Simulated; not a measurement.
## The MXene Ti3C2: bands and core levels

Aim: core-level components, unfolded bands and work function of the MXene Ti3C2.

Method: DFT, PBE, plane-wave PAW, default files, scalar-relativistic.

## Step 1: The starting structure

The cell holds 5 atoms: 3 Ti and 2 C. Cell: a = 3.050 Å, b = 3.050 Å, c = 19.800 Å, α = 90.0°, β = 90.0°, γ = 120.0°. It derives from Ti3C2. How the cell was made: MXene sheet; termination: bare; lattice typed at the start. Regions: L1, 1 atom (1 Ti); L2, 1 atom (1 C); L3, 1 atom (1 Ti); in, 1 atom (1 C); rest, 1 atom (1 Ti). Vacuum lies along c.

Coordinates:

```cif
data_structure
_symmetry_space_group_name_H-M 'P 1'
_symmetry_Int_Tables_number 1
_cell_length_a 3.0500
_cell_length_b 3.0500
_cell_length_c 19.8000
_cell_angle_alpha 90.000
_cell_angle_beta 90.000
_cell_angle_gamma 120.000
_cell_volume 159.51
loop_
_atom_site_label
_atom_site_type_symbol
_atom_site_fract_x
_atom_site_fract_y
_atom_site_fract_z
_atom_site_occupancy
Ti1 Ti 0.33333 0.66667 0.62121 1
C2 C 0.00000 0.00000 0.56061 1
Ti3 Ti 0.66667 0.33333 0.50000 1
C4 C 0.33333 0.66667 0.43939 1
Ti5 Ti 0.00000 0.00000 0.37879 1
```

## Step 2: Relaxing the atoms

The cut or typed positions aren't at rest, and spectra shift with geometry, so the relaxation comes first.

Input file input.yaml:

```yaml
crystal:
  lattice:
    - [3.05, 0.0, 0.0]
    - [-1.525, 2.6413774815, 0.0]
    - [0.0, 0.0, 19.8]
  atoms:
    - { symbol: Ti, position: [0.333333333, 0.666666667, 0.621212121] }
    - { symbol: C, position: [0.0, 0.0, 0.560606061] }
    - { symbol: Ti, position: [0.666666667, 0.333333333, 0.5] }
    - { symbol: C, position: [0.333333333, 0.666666667, 0.439393939] }
    - { symbol: Ti, position: [0.0, 0.0, 0.378787879] }
kpoints:
  mp_grid: { grid: [12, 12, 1] }
scf:
  occupations: { method: fermi_dirac, width: 0.05 }
  n_extra_bands: 8
hamiltonian:
  xc: pbe
  pseudopotentials: { kind: paw }
output:
  forces: true
  write_potential: true
  volumetric_format: []
relax:
  f_tol: 0.03
  max_steps: 45
  cell: { fix: [c, alpha, beta] }
```

Command:

```bash
$ dft run input.yaml --threads 4 --pin off --max-ram 6144MiB --backend cpu --events-out ev --progress --plain --runs-dir out
```

Numbers of over 12 decimals in the logs are rounded to 6 here.

Output:

```text
scf.n_extra_bands = 8 over 22 filled bands (N_el = 44.0): the run solves 30 bands
Engine: dft, aarch64-unknown-linux-gnu
Pseudopotentials: kind: paw
Pseudopotential: Ti, paw, valence charge 12, recommended cutoff 420 eV (normal), Ti.paw
Pseudopotential: C, paw, valence charge 4, recommended cutoff 420 eV (normal), C.paw
Functional definition: PBE
  parameter kappa = 0.804
  parameter beta = 0.066725
  exchange = pbe_x(kappa = kappa, mu = beta*pi^2/3)
  correlation = pbe_c(beta = beta)
Crystal: 5 atoms, lattice volume = 159.513 Å³
Basis set: ecut = 420 eV, 3115 PW (Γ), exchange–correlation on 48×48×270 points (8 copies of the dense FFT grid, shifted against one another)
Bands: 30, of which v1, the nominal top of the filled ones, is band 22 counted from 1 (21 counted from 0)
Symmetry: 12 space group operations
Space group: P-3m1 (ITA 164), of the structure as read, at distance tolerance 5.4e-5 Å
k-points: 19 of 144
Non-local potential: Ti, projectors of the file, l = 0: 3, l = 1: 2, l = 2: 3, l = 3: 1
Non-local potential: C, projectors of the file, l = 0: 2, l = 1: 2, l = 2: 1
PAW form: soft (Blöchl's): semilocal exchange-correlation on the pseudo side does not see the compensation charge
PAW one-centre angular grid: Ti, 590 points (default); XC on 64 Gauss nodes
PAW one-centre angular grid: C, 110 points (default); XC on 64 Gauss nodes
Initial density: superposition of atomic densities (neutral atoms: chi_scale 0, normalization atom), corrected by the library's trained network
Initial wavefunctions: pseudopotential atomic-orbital guess
Functional: x = pbe(κ = 0.804, μ = 0.219515), c = pbe(β = 0.066725)
SCF iter   1: F=—  HF=-8002.489907 eV  |F-HF|=—  |Δ(HF+E_count)|=         —  Δρ=3.74e-3  dr2=8.33e-2  ethr=1.77e-3  ⟨swp⟩=6.7  Hψ=2671  notcnv=0
preconditioner: auto → LDOS  [metal: Δε(μ)=0.011 eV  Ē_g=5.909 eV  σ=0.050 eV  W_gap=0.06  n_scr=12 (ndim 8)  ℏωp=13.1 eV  f_vac=0.548  D(μ)=6.41/eV (n_scr^D=58)  β→1.0]
SCF iter   2: F=—  HF=-8002.487842 eV  |F-HF|=—  |Δ(HF+E_count)|=   2.07e-3  Δρ=1.59e-3  dr2=9.45e-3  ethr=1.89e-4  ⟨swp⟩=2.2  Hψ=915  notcnv=0  defer=16
SCF iter   3: F=—  HF=-8002.487800 eV  |F-HF|=—  |Δ(HF+E_count)|=   4.24e-5  Δρ=1.02e-3  dr2=2.55e-3  ethr=2.15e-5  ⟨swp⟩=2.1  Hψ=738  notcnv=0  defer=16
SCF iter   4: F=—  HF=-8002.487856 eV  |F-HF|=—  |Δ(HF+E_count)|=   5.58e-5  Δρ=4.79e-4  dr2=4.54e-4  ethr=5.80e-6  ⟨swp⟩=2.7  Hψ=766  notcnv=0  defer=16
SCF iter   5: F=—  HF=-8002.487863 eV  |F-HF|=—  |Δ(HF+E_count)|=   7.58e-6  Δρ=1.24e-4  dr2=4.46e-5  ethr=1.03e-6  ⟨swp⟩=2.8  Hψ=782  notcnv=0  defer=16
SCF iter   6: F=—  HF=-8002.487923 eV  |F-HF|=—  |Δ(HF+E_count)|=   6.02e-5  Δρ=3.93e-5  dr2=6.49e-6  ethr=1.01e-7  ⟨swp⟩=2.0  Hψ=763  notcnv=0  defer=16
SCF iter   7: F=—  HF=-8002.487926 eV  |F-HF|=—  |Δ(HF+E_count)|=   2.29e-6  Δρ=1.20e-5  dr2=4.79e-7  ethr=1.47e-8  ⟨swp⟩=2.2  Hψ=740  notcnv=0  defer=16
SCF iter   8: F=-8002.487926 eV  HF=-8002.487926 eV  |F-HF|=1.75e-8  |Δ(HF+E_count)|=   4.30e-7  Δρ=5.96e-6  dr2=7.61e-8  ethr=2.27e-10  ⟨swp⟩=11.0  Hψ=4054  notcnv=0
SCF 1 converged in 8 iterations: F = -8002.487926 eV  dr2 = 7.61e-8
  greatest PAW one-centre occupation: 0.999 electrons in one spin orbital (limit 2), on the Ti atom at site 2 (counted from 0), in its partial waves of l = 0
relax step   1: F+E_penalty+E_count = -8002.48792620 eV  Δ(F+E_penalty+E_count) = +0.000e0 eV  max|allowed force component| = 2.245e0 eV/Å  Δτ_max = 0.0000 Å  P = +0.012 GPa  Ω = 159.513 Å³  fix = [c, alpha, beta]  reactions: c -1.015 GPa  (8 SCF iters, dr2 threshold 1.00e-7 eV, accepted)
Crystal: 5 atoms, lattice volume = 163.288 Å³
Basis set: ecut = 420 eV, 3175 PW (Γ), exchange–correlation on 48×48×270 points (8 copies of the dense FFT grid, shifted against one another)
Initial density: handed on by an earlier stage of this run
Initial wavefunctions: those handed on with the density
iter 1 solved again at ethr=3.69e-4 eV; its pass at ethr=3.10e-3 eV (dr2=1.62e-1 eV) is discarded
SCF iter   1: F=—  HF=-8002.800582 eV  |F-HF|=—  |Δ(HF+E_count)|=         —  Δρ=8.67e-3  dr2=1.68e-1  ethr=3.69e-4  ⟨swp⟩=2.1  Hψ=3754  notcnv=0
preconditioner: auto → LDOS  [metal: Δε(μ)=0.086 eV  Ē_g=5.900 eV  σ=0.050 eV  W_gap=0.40  n_scr=12 (ndim 8)  ℏωp=13.0 eV  f_vac=0.554  D(μ)=5.72/eV (n_scr^D=44)  β→1.0]
SCF iter   2: F=—  HF=-8002.786395 eV  |F-HF|=—  |Δ(HF+E_count)|=   1.42e-2  Δρ=7.19e-3  dr2=1.65e-1  ethr=3.69e-4  ⟨swp⟩=4.3  Hψ=1261  notcnv=0  defer=2
SCF iter   3: F=—  HF=-8002.773621 eV  |F-HF|=—  |Δ(HF+E_count)|=   1.28e-2  Δρ=1.22e-3  dr2=2.42e-3  ethr=3.69e-4  ⟨swp⟩=2.9  Hψ=877  notcnv=0  defer=2
SCF iter   4: F=—  HF=-8002.773891 eV  |F-HF|=—  |Δ(HF+E_count)|=   2.70e-4  Δρ=8.38e-4  dr2=1.62e-3  ethr=5.49e-6  ⟨swp⟩=3.1  Hψ=1046  notcnv=0  defer=2
SCF iter   5: F=—  HF=-8002.773981 eV  |F-HF|=—  |Δ(HF+E_count)|=   9.06e-5  Δρ=3.67e-4  dr2=2.93e-4  ethr=3.67e-6  ⟨swp⟩=2.0  Hψ=729  notcnv=0  defer=2
SCF iter   6: F=—  HF=-8002.774090 eV  |F-HF|=—  |Δ(HF+E_count)|=   1.08e-4  Δρ=9.97e-5  dr2=2.79e-5  ethr=6.66e-7  ⟨swp⟩=2.2  Hψ=775  notcnv=0  defer=2
SCF iter   7: F=—  HF=-8002.774107 eV  |F-HF|=—  |Δ(HF+E_count)|=   1.68e-5  Δρ=2.48e-5  dr2=2.45e-6  ethr=6.34e-8  ⟨swp⟩=2.1  Hψ=756  notcnv=0  defer=2
SCF iter   8: F=-8002.774108 eV  HF=-8002.774108 eV  |F-HF|=3.23e-9  |Δ(HF+E_count)|=   1.60e-6  Δρ=1.13e-5  dr2=2.95e-7  ethr=1.14e-9  ⟨swp⟩=11.2  Hψ=4162  notcnv=0
SCF 2 converged in 8 iterations: F = -8002.774108 eV  dr2 = 2.95e-7
relax step   2: F+E_penalty+E_count = -8002.77410821 eV  Δ(F+E_penalty+E_count) = -2.862e-1 eV  max|allowed force component| = 1.143e0 eV/Å  Δτ_max = 0.0682 Å  P = -0.095 GPa  Ω = 163.288 Å³  energy of the carried Pulay correction = -1.626e-3 eV  fix = [c, alpha, beta]  reactions: c +0.245 GPa  (8 SCF iters, dr2 threshold 5.00e-7 eV, accepted)
Crystal: 5 atoms, lattice volume = 161.916 Å³
Basis set: ecut = 420 eV, 3151 PW (Γ), exchange–correlation on 48×48×270 points (8 copies of the dense FFT grid, shifted against one another)
iter 1 solved again at ethr=2.51e-3 eV; its pass at ethr=3.10e-3 eV (dr2=1.11e0 eV) is discarded
SCF iter   1: F=—  HF=-8002.953907 eV  |F-HF|=—  |Δ(HF+E_count)|=         —  Δρ=1.34e-2  dr2=1.10e0  ethr=2.51e-3  ⟨swp⟩=1.1  Hψ=3328  notcnv=0
preconditioner: auto → LDOS  [metal: Δε(μ)=0.041 eV  Ē_g=5.975 eV  σ=0.050 eV  W_gap=0.20  n_scr=12 (ndim 8)  ℏωp=13.1 eV  f_vac=0.543  D(μ)=5.44/eV (n_scr^D=44)  β→1.0]
SCF iter   2: F=—  HF=-8002.885193 eV  |F-HF|=—  |Δ(HF+E_count)|=   6.87e-2  Δρ=1.11e-2  dr2=5.04e-1  ethr=2.50e-3  ⟨swp⟩=3.3  Hψ=1088  notcnv=0  defer=5
SCF iter   3: F=—  HF=-8002.847790 eV  |F-HF|=—  |Δ(HF+E_count)|=   3.74e-2  Δρ=2.02e-3  dr2=1.25e-2  ethr=1.14e-3  ⟨swp⟩=3.5  Hψ=909  notcnv=0  defer=15
SCF iter   4: F=—  HF=-8002.845288 eV  |F-HF|=—  |Δ(HF+E_count)|=   2.50e-3  Δρ=3.48e-4  dr2=1.94e-4  ethr=2.85e-5  ⟨swp⟩=3.0  Hψ=988  notcnv=0  defer=15
SCF iter   5: F=—  HF=-8002.845419 eV  |F-HF|=—  |Δ(HF+E_count)|=   1.31e-4  Δρ=1.34e-4  dr2=6.33e-5  ethr=4.40e-7  ⟨swp⟩=2.9  Hψ=1004  notcnv=0  defer=15
SCF iter   6: F=—  HF=-8002.845436 eV  |F-HF|=—  |Δ(HF+E_count)|=   1.63e-5  Δρ=1.19e-4  dr2=3.20e-5  ethr=1.44e-7  ⟨swp⟩=2.1  Hψ=753  notcnv=0  defer=15
SCF iter   7: F=—  HF=-8002.845433 eV  |F-HF|=—  |Δ(HF+E_count)|=   3.23e-6  Δρ=2.07e-5  dr2=1.29e-6  ethr=7.28e-8  ⟨swp⟩=2.0  Hψ=742  notcnv=0  defer=15
SCF iter   8: F=-8002.845434 eV  HF=-8002.845433 eV  |F-HF|=4.39e-7  |Δ(HF+E_count)|=   9.06e-7  Δρ=9.92e-6  dr2=2.05e-7  ethr=1.14e-9  ⟨swp⟩=11.0  Hψ=4084  notcnv=0
SCF 3 converged in 8 iterations: F = -8002.845434 eV  dr2 = 2.05e-7
relax step   3: F+E_penalty+E_count = -8002.84543390 eV  Δ(F+E_penalty+E_count) = -7.133e-2 eV  max|allowed force component| = 2.358e-1 eV/Å  Δτ_max = 0.0942 Å  P = +0.432 GPa  Ω = 161.916 Å³  energy of the carried Pulay correction = -1.039e-3 eV  fix = [c, alpha, beta]  reactions: c -0.821 GPa  (8 SCF iters, dr2 threshold 5.00e-7 eV, accepted)
[...]
relax step   4: F+E_penalty+E_count = -8002.85929880 eV  Δ(F+E_penalty+E_count) = -1.386e-2 eV  max|allowed force component| = 7.803e-2 eV/Å  Δτ_max = 0.0283 Å  P = -0.302 GPa  Ω = 164.957 Å³  energy of the carried Pulay correction = -2.332e-3 eV  fix = [c, alpha, beta]  reactions: c -0.300 GPa  (7 SCF iters, dr2 threshold 5.00e-7 eV, accepted)
[...]
relax step   5: F+E_penalty+E_count = -8002.85996304 eV  Δ(F+E_penalty+E_count) = -6.642e-4 eV  max|allowed force component| = 4.383e-2 eV/Å  Δτ_max = 0.0089 Å  P = +0.119 GPa  Ω = 164.587 Å³  energy of the carried Pulay correction = -2.176e-3 eV  fix = [c, alpha, beta]  reactions: c +0.161 GPa  (6 SCF iters, dr2 threshold 3.81e-7 eV, accepted)
[...]
relax step   6: F+E_penalty+E_count = -8002.86012323 eV  Δ(F+E_penalty+E_count) = -1.602e-4 eV  max|allowed force component| = 5.949e-4 eV/Å  Δτ_max = 0.0040 Å  P = -0.004 GPa  Ω = 164.608 Å³  energy of the carried Pulay correction = -2.185e-3 eV  fix = [c, alpha, beta]  reactions: c -0.010 GPa  (6 SCF iters, dr2 threshold 1.20e-7 eV, accepted)
Initial wavefunctions: pseudopotential atomic-orbital guess (no wavefunctions were taken with the density)
iter 1 solved again at ethr=1.01e-6 eV; its pass at ethr=3.10e-3 eV (dr2=4.43e-4 eV) is discarded
SCF iter   1: F=—  HF=-8002.860666 eV  |F-HF|=—  |Δ(HF+E_count)|=         —  Δρ=1.61e-4  dr2=3.67e-6  ethr=1.01e-6  ⟨swp⟩=3.9  Hψ=4120  notcnv=0
preconditioner: auto → LDOS  [metal: Δε(μ)=0.034 eV  Ē_g=5.941 eV  σ=0.050 eV  W_gap=0.16  n_scr=12 (ndim 8)  ℏωp=12.9 eV  f_vac=0.555  D(μ)=5.69/eV (n_scr^D=44)  β→1.0]
SCF iter   2: F=—  HF=-8002.862706 eV  |F-HF|=—  |Δ(HF+E_count)|=   2.04e-3  Δρ=2.52e-5  dr2=2.10e-6  ethr=8.35e-9  ⟨swp⟩=3.5  Hψ=997  notcnv=0
SCF iter   3: F=—  HF=-8002.862696 eV  |F-HF|=—  |Δ(HF+E_count)|=   9.25e-6  Δρ=1.35e-5  dr2=3.54e-7  ethr=4.77e-9  ⟨swp⟩=2.0  Hψ=764  notcnv=0
SCF iter   4: F=—  HF=-8002.862703 eV  |F-HF|=—  |Δ(HF+E_count)|=   7.04e-6  Δρ=5.31e-6  dr2=1.13e-7  ethr=8.04e-10  ⟨swp⟩=2.4  Hψ=781  notcnv=0
SCF iter   5: F=—  HF=-8002.862705 eV  |F-HF|=—  |Δ(HF+E_count)|=   1.85e-6  Δρ=2.79e-6  dr2=2.73e-8  ethr=2.57e-10  ⟨swp⟩=2.3  Hψ=736  notcnv=0
SCF iter   6: F=—  HF=-8002.862705 eV  |F-HF|=—  |Δ(HF+E_count)|=   6.23e-8  Δρ=6.23e-7  dr2=1.41e-9  ethr=6.22e-11  ⟨swp⟩=2.1  Hψ=759  notcnv=0
SCF iter   7: F=—  HF=-8002.862705 eV  |F-HF|=—  |Δ(HF+E_count)|=   6.15e-9  Δρ=2.70e-7  dr2=1.49e-10  ethr=3.21e-12  ⟨swp⟩=2.5  Hψ=842  notcnv=0
SCF iter   8: F=-8002.862705 eV  HF=-8002.862705 eV  |F-HF|=3.36e-10  |Δ(HF+E_count)|=  1.47e-10  Δρ=7.90e-8  dr2=1.41e-11  ethr=1.00e-12  ⟨swp⟩=9.1  Hψ=3169  notcnv=0
SCF 7 converged in 8 iterations: F = -8002.862705 eV  dr2 = 1.41e-11
relax step   7: F+E_penalty+E_count = -8002.86270523 eV  Δ(F+E_penalty+E_count) = -2.582e-3 eV  max|allowed force component| = 4.368e-4 eV/Å  Δτ_max = 0.0000 Å  P = +0.016 GPa  Ω = 164.608 Å³  fix = [c, alpha, beta]  reactions: c -0.002 GPa  stress off target by 2.43e-2 GPa on what of the cell is left free  SCF on the basis re-selected at this cell (its energy is not comparable with the rows above)  (8 SCF iters)
basis re-selected at this cell: Δ(F+E_penalty+E_count) = -2.582e-3 eV, ΔP = +0.019 GPa vs the last step (what re-selecting the basis moved, of the pressure what is left beyond the Pulay correction that the steps carried, after the strain that the cell walked since its last selection, with what the two solves' SCF thresholds leave and, on support functions, any second-order correction that the steps lacked; it is no m [...]
WARN: The output density's exchange-correlation potential varies sharply where the density is thin. Do not read a vacuum level from v_tot or v_xc, or from such a field of the output density. On a cell that repeats whose density bears no net charge and no dipole along the vacuum's axis use v_es (v_loc + v_h of the components); under efield.dipole_correction with no amplitude use v_es + v_field, which holds any externa [...]
SCF converged after 8 iterations
Free energy (F): -8002.862705 eV
Harris-Foulkes:  -8002.862705 eV  (|F-HF|=3.36e-10)
Internal energy: -8002.816623 eV  (E = F + TS)
E sigma→0 (E₀):  -8002.839664 eV
Entropy (-TS):   -0.046082 eV (-9.216 meV/atom)
Fermi energy:    2.445594 eV
--- Per-component energies (eV) ---
  E_band       = -911.549564
  E_kinetic    = 997.861112
  E_local      = -34315.949363  (includes V_loc(G=0)·N_el)
  E_nonlocal   = 74.577651
  E_hartree    = 16671.695054
  E_xc         = -390.705626
  E_vxc        = -487.955596  (∫ρ·V_xc dr)
  E_paw        = -3339.477110  (= ΣΔE_a)
  E_vpaw       = -523.473447  (= ΣTr[D̂ρ^β])
  E_aug_tail   = 0.000367  (compensation charges beyond the density's cutoff)
  E_ewald      = 12299.181293
  E_smearing   = -0.046082  (= −TS)
  E_closure    = 0.000000  (closes the sum)
  Σ components = -8002.862705   (vs F -8002.862705, Δ=0.00e0)
--- Forces (eV/Å), atoms counted from 1 ---
  atom   1  Ti     0.00000000     0.00000000    -0.00014447
  atom   2  C     -0.00000000    -0.00000000    -0.00043685
  atom   3  Ti     0.00000000     0.00000000     0.00000000
  atom   4  C      0.00000000     0.00000000     0.00043685
  atom   5  Ti    -0.00000000    -0.00000000     0.00014447
  max |Σ_I F_I| component: 3.70e-17 eV/Å
--- Stress (GPa, compression-positive) ---
        0.024285       0.000000       0.000000
        0.000000       0.024285       0.000000
        0.000000       0.000000      -0.001769
  P = ⅓ Tr σ = 0.0156 GPa (0.156 kbar)
--- Band table (eV; the first three rows and the last of 19) ---
  k-point 0: bands = [... 18 lower, 0.4549, 0.4549, 1.8566, 2.0246, 2.8831, 2.8831, 3.0980, 3.9912, ... 4 higher]
  k-point 1: bands = [... 18 lower, 0.1563, 0.4422, 1.9196, 2.0643, 2.7680, 2.9688, 3.1207, 3.7544, ... 4 higher]
  k-point 2: bands = [... 18 lower, -0.1692, 0.4008, 1.9463, 2.1119, 2.4507, 3.2168, 3.2671, 3.5479, ... 4 higher]
  k-point 18: bands = [... 18 lower, -0.3124, -0.3124, 2.2683, 2.3881, 2.9457, 2.9457, 4.0979, 4.0979, ... 4 higher]
--- Relaxed structure (6 steps of the walk, 6 accepted, 1 SCFs on fresh bases) ---
  F+E_penalty+E_count = -8002.86270523 eV   max|allowed force component| = 4.368e-4 eV/Å   (the final SCF, on the basis selected at the relaxed cell)
  cell:  # Å, volume = 164.6077 Å³
    - [3.098327, 0, 0]
    - [-1.549163, 2.683229, 0]
    - [0, 0, 19.8]
  atoms:
    - { symbol: Ti, position: [0.333333, 0.666667, 0.616947] }
    - { symbol: C, position: [-3.833033787028071e-17, -1.702341970954418e-17, 0.566473] }
    - { symbol: Ti, position: [0.666667, 0.333333, 0.500000] }
    - { symbol: C, position: [0.333333, 0.666667, 0.433527] }
    - { symbol: Ti, position: [-3.948477969956666e-17, -1.702341970953342e-17, 0.383053] }
```

Run time: 9.5 s. Hardware: 4 threads of Arm Neoverse V2, shared host; peak memory 0.54 GiB.

Relaxation path:

| step | energy less that of the first step (eV) | largest force component (eV/Å) | pressure (GPa) | volume (Å³) |
| --- | --- | --- | --- | --- |
| 1 | 0.0000 | 2.2450 | 0.01 | 159.51 |
| 2 | -0.2862 | 1.1433 | -0.09 | 163.29 |
| 3 | -0.3575 | 0.2358 | 0.43 | 161.92 |
| 4 | -0.3714 | 0.0780 | -0.30 | 164.96 |
| 5 | -0.3720 | 0.0438 | 0.12 | 164.59 |
| 6 | -0.3722 | 0.0006 | 0.00 | 164.61 |
| 7* | -0.3748 | 0.0004 | 0.02 | 164.61 |

Relaxation steps marked * repeat the geometry before them on a plane-wave basis chosen anew for their cell, so energy and pressure can jump there.

The run keeps the 12 symmetry operations that it works with, so distortions that break them were not tested.

| cell as run | before | after | change |
| --- | --- | --- | --- |
| a (Å) | 3.050 | 3.098 | +1.6 % |
| b (Å) | 3.050 | 3.098 | +1.6 % |

The atoms that moved most (Å, along periodic axes as changes of fractional coordinates times the final cell, across vacuum about the mean position):

| atom | dx | dy | dz | length |
| --- | --- | --- | --- | --- |
| C4 | 0.000 | 0.000 | -0.116 | 0.116 |
| C2 | 0.000 | 0.000 | 0.116 | 0.116 |
| Ti1 | 0.000 | 0.000 | -0.084 | 0.084 |
| Ti5 | 0.000 | 0.000 | 0.084 | 0.084 |

Final coordinates:

```xyz
5
Lattice="3.0983 0.0000 0.0000 -1.5492 2.6832 0.0000 0.0000 0.0000 19.8000" Properties=species:S:1:pos:R:3
Ti    0.0000    1.7888   12.2156
C     0.0000    0.0000   11.2162
Ti    1.5492    0.8944    9.9000
C     0.0000    1.7888    8.5838
Ti    0.0000    0.0000    7.5844
```

This step gave:

```yaml
free_energy: -8002.8627 eV
energy_at_zero_smearing: -8002.8397 eV
smearing_term_ts: 0.04608 eV
fermi_energy: 2.446 eV
symmetry_operations: 12
pressure: 0.01560 GPa
work_function_upper_face: 4.438 eV
work_function_lower_face: 4.438 eV
```

The relaxation ends with a largest force component of 4.4e-4 eV/Å.

(Continued in part 2 of 4.)

[Logs are printed without paths, hosts, clocks, repeated set-up lines and the standing remarks that a program may print on its own settings, such as how far it seeks lower states.]

[Hosts, paths, dates, database ids (printed as entryN), source tags and the programs' standing remarks are cut or masked in the printed files.]

[Maps of the electrostatic potential energy from the program leave out the sawtooth potential of an applied field or a dipole correction, so their vacuum need not be flat; work functions include it.]
